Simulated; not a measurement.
## Scatterers in a linear Be chain

Wanted: T(E), conductance and thermopower of the chain with each of a few defects.

Method: DFT PBE, plane waves, PAW; relaxation of a chain's period, in the first sound run; inputs show where later runs differ.

Most raw output is cut from this account.

In doubt: warnings of the run leave room for a lower electronic state (step 4), so energies may not be the lowest and differences between runs may mislead.

### Step 1. The starting structure

The cell holds 1 atom: 1 Be. Cell: a = 7.500 Å, b = 7.500 Å, c = 1.786 Å, α = 90.0°, β = 90.0°, γ = 90.0°. Vacuum lies along a and b. The structure's axis is c.

### Step 2. Relaxation of atoms and period

Band widths follow the bond lengths, so the chain is relaxed first. The atoms and the third cell vector are free; the box across stays fixed as vacuum. Moments are seeded so that a magnetic state can form if it lies lower. A Fermi-Dirac smearing is set since the result may be a metal. The pressure printed is a third of the stress's trace over the whole box, vacuum included; only the stress along the axis is relaxed.

input.yaml reads:

```yaml
crystal:
  lattice:
    - [7.5, 0.0, 0.0]
    - [0.0, 7.5, 0.0]
    - [0.0, 0.0, 1.7856]
  atoms:
    - { symbol: Be, position: [0.5, 0.5, 0.0], spin: 0.5 }
magnetization:
  spin_polarized: true
kpoints:
  mp_grid: { grid: [1, 1, 45] }
scf:
  occupations: { method: fermi_dirac, width: 0.05 }
hamiltonian:
  xc: pbe
relax:
  cell: { fix: [a, b, alpha, beta, gamma] }
  max_steps: 60
```

Command:

```bash
dft run input.yaml --threads 4 --pin off --max-ram 8192MiB --backend cpu --events-out ev --progress --plain --runs-dir out
```

It took 5.2 s on 4 threads of Intel Xeon Platinum 8488C (Sapphire Rapids), shared host; peak memory 0.4 GiB.

The steps of the relaxation:

```
step  energy less that of the first step (eV)  largest force component (eV/Å)  pressure (GPa)  volume (Å³)
   1                                   0.0000                          0.0000            3.32       100.44
   2                                  -0.2541                          0.0000            2.24       105.34
   3                                  -0.4217                          0.0000            1.41       110.23
   4                                  -0.5236                          0.0000            0.66       115.25
   5                                  -0.5602                          0.0000            0.05       120.12
   6                                  -0.5612                          0.0000           -0.05       121.05
  7*                                  -0.5633                          0.0000           -0.04       121.05
   8                                  -0.5634                          0.0000           -0.06       121.25
  9*                                  -0.5634                          0.0000           -0.06       121.25
```

Relaxation steps marked * repeat the geometry before them on a plane-wave basis chosen anew for their cell, so energy and pressure can jump there.

```
cell as run  before  after   change
      c (Å)   1.786  2.156  +20.7 %
```

The relaxed structure:

```
Be
1.0
     7.50000    0.00000    0.00000
     0.00000    7.50000    0.00000
     0.00000    0.00000    2.15554
Be
1
Direct
  0.50000 0.50000 0.00000
```

This step gave:

| Item | Value |
| --- | --- |
| energy at zero smearing | -90.3842 eV |
| cell length along the wire | 2.156 Å |

The cell's length comes to 2.156 Å with no moment. That is +21 % against the start, more than a small adjustment.

The cell grew by 20.7 % in its periodic edges.

### Step 3. Bands of the perfect wire

This step: DFT PBE, plane waves, PAW; channels and complex bands of a perfect chain.

At the relaxed period the Bloch states of the perfect chain are found at each energy: those that move forward count the open channels, and those that decay describe how a disturbance dies away inside the wire itself. An energy step of 0.035 eV is under the 0.039 eV that the program asks for its thermal average at 300 K.

input.yaml reads:

```yaml
crystal:
  lattice:
    - [7.5, 0.0, 0.0]
    - [0.0, 7.5, 0.0]
    - [0.0, 0.0, 2.1555388428]
  atoms:
    - { symbol: Be, position: [0.5, 0.5, 0.0] }
kpoints:
  mp_grid: { grid: [1, 1, 38] }
scf:
  occupations: { method: fermi_dirac, width: 0.05 }
hamiltonian:
  xc: pbe
output:
  transmission:
    e_range: [-2, 2]
    de: 0.035
    kmesh: [1, 1]
    reduced_basis: true
    leads: [[0, 0]]
```

Elapsed: 10 s, on 4 threads; peak memory 0.42 GiB.

Numbers from this step:

| Property | Result |
| --- | --- |
| channels at the energy nearest the Fermi level, one spin | 0 |
| conductance of the lead as this run defines it | 0.001416 G₀ |
| slowest decay in the lead at the energy nearest the Fermi level | 0.1316 Å⁻¹ |
| band gap | 0.3979 eV |

Open channels of the lead, one spin against energy, zero at the Fermi level:

```
energy (eV)  open channels of the lead, one spin
     -2.000                                    1
     -1.790                                    1
     -1.615                                    1
     -1.405                                    1
     -1.195                                    1
     -0.985                                    1
     -0.810                                    1
     -0.600                                    1
     -0.390                                    1
     -0.215                                    1
     -0.005                                    0
      0.205                                    0
      0.415                                    2
      0.590                                    2
      0.800                                    2
      1.010                                    2
      1.185                                    2
      1.395                                    2
      1.605                                    2
      1.815                                    2
```

The slowest values at each energy, most degenerate partners merged, listed up to 1.5 1/Å. The Im kz of the slowest decaying states by energy, zero at the Fermi level:

```
energy (eV)  decay 1 (Å⁻¹)  decay 2 (Å⁻¹)  decay 3 (Å⁻¹)  decay 4 (Å⁻¹)
     -2.000          0.772           1.12           1.25           1.41
     -1.790          0.734           1.10           1.23           1.40
     -1.615          0.702           1.08           1.21           1.38
     -1.405          0.660           1.05           1.18           1.36
     -1.195          0.616           1.02           1.16           1.34
     -0.985          0.568          0.993           1.14           1.32
     -0.810          0.525          0.968           1.12           1.30
     -0.600          0.468          0.938           1.09           1.28
     -0.390          0.403          0.906           1.07           1.26
     -0.215          0.340          0.879           1.04           1.24
     -0.005          0.132          0.242          0.845           1.02
      0.205         0.0441          0.188          0.810          0.989
      0.415          0.226          0.774          0.961           1.17
      0.590          0.250          0.742          0.937           1.15
      0.800          0.273          0.701          0.907           1.12
      1.010          0.290          0.658          0.876           1.10
      1.185          0.302          0.620          0.849           1.08
      1.395          0.312          0.571          0.816           1.05
      1.605          0.320          0.517          0.782           1.03
      1.815          0.324          0.457          0.746          0.998
```

By hand: the program gives 1.9499 × 10^11 S/m² over the cell's cross-section of 56.25 Å² = 5.625 × 10^-19 m², so one cell conducts 1.097 × 10^-7 S. Divided by G0 = 2e²/h = 7.748 × 10^-5 S this is 0.00142 G0, a resistance of 9117 kΩ.

At the computed energy nearest the Fermi level there are 0 channels a spin, and the thermal average gives 0.00142 G₀; the gap is 0.40 eV.

### Step 4. Relaxing the junction, 16 atoms, spin collinear, start atoms

This step: DFT PBE, plane waves, PAW; relaxation of a junction in a chain, ends held.

System of this step: linear Be chain, two Be replaced by Re, 3 periods apart. The cell holds 16 atoms: 14 Be and 2 Re. Its edges and angles: a = 7.500 Å, b = 7.500 Å, c = 36.469 Å, α = 90.0°, β = 90.0°, γ = 90.0°. Regions: held atoms, 8 atoms (8 Be); free atoms, 8 atoms (6 Be and 2 Re). Vacuum lies along a and b. The structure's axis is c.

8 atoms at the defect are free to relax, while 8 stay where the perfect chain has them, so that the ends still repeat as a lead.

input.yaml reads:

```yaml
crystal:
  lattice:
    - [7.5, 0.0, 0.0]
    - [0.0, 7.5, 0.0]
    - [0.0, 0.0, 36.4686214852]
  atoms:
    - { symbol: Be, position: [0.5, 0.5, 0.0] }
    - { symbol: Be, position: [0.5, 0.5, 0.059106672] }
    - { symbol: Be, position: [0.5, 0.5, 0.118213344] }
    - { symbol: Be, position: [0.5, 0.5, 0.177320016] }
    - { symbol: Be, position: [0.5, 0.5, 0.236426687] }
    - { symbol: Be, position: [0.5, 0.5, 0.295533359] }
    - { symbol: Be, position: [0.5, 0.5, 0.354640031] }
    - { symbol: Re, position: [0.5, 0.5, 0.427320016], spin: 2.0 }
    - { symbol: Be, position: [0.5, 0.5, 0.5] }
    - { symbol: Be, position: [0.5, 0.5, 0.559106672] }
    - { symbol: Re, position: [0.5, 0.5, 0.631786656], spin: -2.0 }
    - { symbol: Be, position: [0.5, 0.5, 0.704466641] }
    - { symbol: Be, position: [0.5, 0.5, 0.763573313] }
    - { symbol: Be, position: [0.5, 0.5, 0.822679984] }
    - { symbol: Be, position: [0.5, 0.5, 0.881786656] }
    - { symbol: Be, position: [0.5, 0.5, 0.940893328] }
magnetization:
  spin_polarized: true
kpoints:
  mp_grid: { grid: [1, 1, 2] }
scf:
  occupations: { method: fermi_dirac, width: 0.05 }
hamiltonian:
  xc: pbe
relax:
  constraints: [{ sites: [0, 1, 2, 3, 12, 13, 14, 15] }]
  f_tol: 0.03
  max_steps: 40
```

Wall time 61 s (4 threads); peak memory 2.6 GiB.

Relaxation path:

```
step  energy less that of the first step (eV)  largest force component (eV/Å)
   1                                   0.0000                          1.1975
   2                                  -0.4040                          0.3415
   3                                  -0.5075                          0.2467
   4                                  -0.5465                          0.1849
   5                                  -0.5517                          0.0224
   6                                  -0.5518                          0.0208
```

Forces are held to the 8 operations that the run works with; a distortion that breaks them can't arise in this run.

The atoms that moved most (Å):

```
atom     dx     dy      dz  length
 Be7  0.000  0.000   0.600   0.600
 Be6  0.000  0.000   0.429   0.429
 Re8  0.000  0.000   0.274   0.274
 Be5  0.000  0.000   0.219   0.219
Be10  0.000  0.000   0.201   0.201
Be12  0.000  0.000  -0.199   0.199
 Be9  0.000  0.000  -0.039   0.039
Re11  0.000  0.000   0.020   0.020
```

This step gave:

* energy at zero smearing: -22988.2678 eV
* total moment: -1.393 μB
* absolute moment: 8.690 μB

Site moment by atom:

```
atom  site moment (μB)
 Be1              0.00
 Be2              0.00
 Be3              0.00
 Be4             -0.01
 Be5             -0.02
 Be6             -0.04
 Be7             -0.09
 Re8              1.99
 Be9             -0.05
Be10             -0.06
Re11             -2.38
Be12             -0.08
Be13             -0.04
Be14             -0.02
Be15             -0.01
Be16              0.00
```

The largest force component on a free atom ends at 0.021 eV/Å, under the limit of 0.03. The first Re ends nearest to Be at 2.32 Å and Be at 2.34 Å; its sphere holds +1.99 μB. 1 atom of the wire itself, hydrogen apart, moved by over 0.45 Å, up to 0.60 Å.

(Continued in part 2 of 3.)

[Logs are printed without paths, hosts, clocks, repeated set-up lines and the standing remarks that a program may print on its own settings, such as how far it seeks lower states.]

[Hosts, paths, dates, database ids (printed as entryN), source tags and the programs' standing remarks are cut or masked in the printed files.]
